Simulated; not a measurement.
## 1T-PbCl2 bilayer (AA) in a perpendicular field: single point, field 0, start network

Plane-wave DFT, PBE-D3(BJ), built-in PAW.

A sawtooth potential applies the field, turning back in the middle of the vacuum. With the dipole correction the typed value is the field outside the slab. The induced dipole is small, so the SCF threshold is tight.

Contents of input.yaml:

```yaml
crystal:
  lattice:
    - [4.3410884479, 0.0, 0.0]
    - [-2.1705442239, 3.7594928759, 0.0]
    - [0.0, 0.0, 26.7539950025]
  atoms:
    - { symbol: Cl, position: [0.6666666667, 0.3333333333, 0.3363983584] }
    - { symbol: Pb, position: [0.0, 0.0, 0.3928285162] }
    - { symbol: Cl, position: [0.3333333333, 0.6666666667, 0.4488653872] }
    - { symbol: Cl, position: [0.6666666667, 0.3333333333, 0.5511346128] }
    - { symbol: Pb, position: [0.0, 0.0, 0.6071714838] }
    - { symbol: Cl, position: [0.3333333333, 0.6666666667, 0.6636016416] }
kpoints:
  mp_grid: { grid: [18, 18, 1] }
  band_path:
    path: [[0, 0, 0], [0.5, 0, 0], [0.33333333, 0.33333333, 0], [0, 0, 0]]
    npoints: 16
hamiltonian:
  xc: pbe
  dispersion: d3bj
scf:
  occupations: { method: fermi_dirac, width: 0.02585 }
  convergence: { dr2_threshold: 1.0e-10 }
efield:
  axis: 3
  dipole_correction: true
  ramp_position: 0.97
  ramp_width: 0.06
  amplitude: 0
output:
  dos: { projected: true, e_range: [-6, 5] }
  write_potential: true
  write_density: true
  volumetric_format: npy
  elf: true
```

Launch:

```sh
> dft run input.yaml --threads 2 --pin off --max-ram 3072MiB --backend cpu --events-out ev --progress --plain --runs-dir out
```

**Question.** What does this run give for the electron's electrostatic potential energy less the Fermi level against z?

The 56 valence electrons fill 28 bands exactly, which allows a gap.

Valence density in the ca plane at fractional y = 0.000, with atoms of Pb within 0.2 Å of it. It is the smooth field of the valence electrons, not physical close to the nuclei.

Electrostatic potential energy in the ca plane at fractional y = 0.000, with atoms of Pb within 0.2 Å of it. With pseudopotentials it is smooth inside the atoms' cores, unlike the true potential.

This step gave:

| Property | Result |
| --- | --- |
| dipole along the normal | -3.27e-6 e·Å |
| gap along the path | 2.925 eV |
| smallest direct gap along the path | 3.301 eV |
| ionisation energy, upper face | 7.238 eV |
| electron affinity, upper face | 4.313 eV |
| gap, the smaller of path and mesh | 2.925 eV |

Running mean over a fixed 2.5 Å (it still follows the layers) of the planar mean; the ramp of the sawtooth is left out. The electron's electrostatic potential energy less the Fermi level by z:

| z (Å) | electron's electrostatic potential energy less the Fermi level (eV) |
| --- | --- |
| 4 | 5.75 |
| 5 | 5.75 |
| 6 | 5.74 |
| 7 | 5.45 |
| 8 | 2.72 |
| 9 | -1.07 |
| 10 | -4.39 |
| 11 | -4.45 |
| 12 | -1.20 |
| 13 | 1.95 |
| 14 | 1.50 |
| 15 | -2.30 |
| 16 | -4.47 |
| 17 | -4.02 |
| 18 | 0.0237 |
| 19 | 3.59 |
| 20 | 5.62 |
| 21 | 5.75 |
| 22 | 5.75 |
| 23 | 5.75 |

The density of states has structure finer than the step of the table below, so its rows give means over 0.25 eV, whole bins alone (the curve runs from -6 to 3.02 eV). Peaks (eV: height): -3.460: 15.7, -2.830: 42.5, -2.660: 18.8, -1.860: 18.6, -1.700: 32.0, 2.490: 7.43.

Table of density of states by energy, zero at the Fermi level of the run, which the smearing sets inside the gap; means over each step:

energy (eV), density of states (states/eV a cell) and a bar:
```
    -4.75        0.0 
    -4.50        3.2 #####
    -4.25        6.8 ###########
    -4.00        7.8 #############
    -3.75        8.4 ##############
    -3.50        9.5 ################
    -3.25        8.5 ##############
    -3.00        7.5 ############
    -2.75       18.2 ##############################
    -2.50        9.3 ###############
    -2.25        0.3 
    -2.00        2.9 #####
    -1.75       12.8 #####################
    -1.50        1.2 ##
    -1.25        0.0 
    -1.00        0.0 
    -0.75        0.0 
    -0.50        0.0 
    -0.25        0.0 
     0.00        0.0 
     0.25        0.0 
     0.50        0.0 
     0.75        0.0 
     1.00        0.0 
     1.25        0.0 
     1.50        0.2 
     1.75        0.8 #
     2.00        1.1 ##
     2.25        2.7 ####
     2.50        5.0 ########
     2.75        2.9 #####
```

Projected DOS per atom over height of the atomic layer and energy from the Fermi level. Layers: Cl Pb Cl Cl Pb Cl from below.

Ten even steps from '_' (0.00 states/eV) to '@' (3.47 states/eV), each cell a mean:
```
__--____--__
__==____==__
__..____..__
____________
____________
____________
____________
____________
____________
____________
____________
==::++++::==
____________
**__####__**
@@__****__@@
++..****..++
==..++++..==
--::====::--
____....____
____________
____________
____________
```
Columns: height of the atomic layer (Å) from 9 to 17.8 (not evenly spaced); rows upwards: energy from the Fermi level (eV) from -5.96 to 2.95.

Electronic bands along the path, in eV, zero at the Fermi level of the run, which the smearing sets inside the gap:

| point | band 25 | band 26 | band 27 | band 28 | band 29 | band 30 | band 31 | band 32 |
| --- | --- | --- | --- | --- | --- | --- | --- | --- |
| Γ | -2.80 | -2.54 | -2.32 | -1.86 | 1.44 | 1.60 | 3.23 | 3.23 |
| halfway | -2.68 | -2.47 | -1.92 | -1.72 | 2.18 | 2.37 | 3.14 | 3.34 |
| M | -2.67 | -2.67 | -1.87 | -1.84 | 2.39 | 2.42 | 3.93 | 3.98 |
| halfway | -2.63 | -2.52 | -1.74 | -1.66 | 2.80 | 2.87 | 3.77 | 3.86 |
| K | -2.53 | -2.53 | -1.70 | -1.49 | 3.43 | 3.43 | 3.64 | 3.64 |
| halfway | -2.63 | -2.45 | -1.78 | -1.72 | 2.56 | 2.74 | 2.87 | 3.16 |
| Γ | -2.80 | -2.54 | -2.32 | -1.86 | 1.44 | 1.60 | 3.23 | 3.23 |

ELF in the ca plane at fractional y = 0.000, with atoms of Pb within 0.2 Å of it.

Ten even steps from '0' (0.00) to '9' (0.70), each cell a mean:
```
00000000000000000000246301463100000025620155
00000000000000000000125655642000000013554554
00000000000000000112112455321210001211345432
00000000000000001356642111125651003664212113
00000000000000012579985100269972015898410137
00000000000000013589996200379972015998510148
00000000000000002468863111247862004786311125
00000000000000001234322233223431002432223322
00000000000000000001124566531100000012456642
00000000000000000000136422553000000014642355
00000000000000000000256200364100000035510046
```
Columns run along c (16.0 Å, from fractional 0.07 to 0.66 of the cell), rows up along a (4.3 Å). Atoms in or near the plane, at fractional coordinates: Pb at (0.39, 0.00), Pb at (0.61, 0.00).

Ten steps, logarithmic in the rise over the least value, from '0' (0.00 × 1e0 e/Å³) to '9' (8.93 × 1e0 e/Å³), each cell a mean:
```
00000000000000000000125899742000000013689864
00000000000000000000124676531000000012467652
00000000000000000000112333321100000011233321
00000000000000000001111111111110000111111111
00000000000000000011221111112211001222111112
00000000000000000012221101122211001222110112
00000000000000000011221111112110001122111111
00000000000000000001111222211100000111122221
00000000000000000000113455421000000012345532
00000000000000000000124788631000000012578763
00000000000000000000126899742000000013689974
```
Columns run along c (16.0 Å, from fractional 0.07 to 0.66 of the cell), rows up along a (4.3 Å). Atoms in or near the plane, at fractional coordinates: Pb at (0.39, 0.00), Pb at (0.61, 0.00).

Ten even steps from '0' (-41 eV) to '9' (4 eV), each cell a mean:
```
99999999999999999999872011048999999986101005
99999999999999999999985100278999999998500037
99999999999999999999998766789999999998865678
99999999999999999999999888899999999999988899
99999999999999999999999999999999999999999999
99999999999999999999999999999999999999999999
99999999999999999999999999999999999999999999
99999999999999999999998878889999999999887889
99999999999999999999987422588999999998732368
99999999999999999999983000058999999987200016
99999999999999999999871032038999999986003105
```
Columns run along c (16.0 Å, from fractional 0.07 to 0.66 of the cell; values clipped at the 3rd and 97th percentile), rows up along a (4.3 Å). Atoms in or near the plane, at fractional coordinates: Pb at (0.39, 0.00), Pb at (0.61, 0.00).

Wall times in the study that this comes from, which may hold more runs than are used here (PBE-D3(BJ), PbCl2, 6 atoms, cutoff 420 eV), all on 2 threads of Arm Neoverse N1, shared host:

| run | k-mesh | runs | wall time |
| --- | --- | --- | --- |
| cell relaxation | 12×12×1 | 1 | 7.1 min |
| SCF, bands and DOS | 18×18×1 | 1 | 93 s |
| SCF and bands | 18×18×1 | 4 | 96 to 97 s each |

[Logs are printed without paths, hosts, clocks, repeated set-up lines and the standing remarks that a program may print on its own settings, such as how far it seeks lower states.]

[Hosts, paths, dates, database ids (printed as entryN), source tags and the programs' standing remarks are cut or masked in the printed files.]

[Maps of the electrostatic potential energy from the program leave out the sawtooth potential of an applied field or a dipole correction, so their vacuum need not be flat; planar profiles and work functions include it.]
